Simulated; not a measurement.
Consider PtSe2 (1T sheet).

The cell holds 3 atoms: 1 Pt and 2 Se. Cell: a = 3.750 Å, b = 3.750 Å, c = 30.018 Å, α = 90.0°, β = 90.0°, γ = 120.0°. Vacuum lies along c.

```xyz
3
Lattice="0.0000 2.6516 2.6516 2.6516 -2.6516 0.0000 17.3306 17.3306 -17.3306" Properties=species:S:1:pos:R:3
Pt    5.5162    5.5162   -5.5162
Se    8.0379    5.3862   -5.3862
Se    5.6463    5.6463   -2.9946
```

The structure was relaxed with PBE. The structure was generated from a model, not taken from a measurement. The runs that relaxed it are not among those shown. The program's search for lower electronic states was switched off, so nothing shows that the state found is the lowest. Spin-orbit coupling is left out unless a run names it. PAW set soft_2, made with PBE.

A constrained-RPA run (non-magnetic PBE; Pt t2g + anion p, bands v9 to v1, 6×6×1 mesh, medium accuracy) builds 9 functions on bands 6.0 eV wide, with 18.0 electrons in the window. The bare on-site interaction is 15.1 eV and the bare J 0.63 eV.

Q: What U and J survive the screening?

On the Pt t2g shell, U = 3.30 eV (22 % of the bare value), U′ = 2.39 eV, J = 0.44 eV.

The parent state is non-magnetic and the interaction static (zero frequency); U depends on the window and the orbitals, so it belongs to this model alone. Spin-orbit coupling, which is strong for atoms this heavy, is left out. A window that holds the anion p bands defines a model with explicit ligands; its U belongs to that model and is not the U of DFT+U.

Cost of the run (SCF and constrained RPA, PBE, PtSe2, 3 atoms, k-mesh 6×6×1, cutoff 420 eV, screening k-mesh 6×6×1): 13 min of wall time on 4 threads of Arm Neoverse V1, shared host.

[Paths, hosts, dates, memory and timing lines, banners, echoed tables and standing remarks are left out of the program output.]

[Logs are printed without paths, hosts, clocks, repeated set-up lines and the standing remarks that a program may print on its own settings, such as how far it seeks lower states.]

[Runs of the session that timed out or met a known fault of the program may be left out.]

[Hosts, paths, dates, database ids (printed as entryN), source tags and the programs' standing remarks are cut or masked in the printed files.]
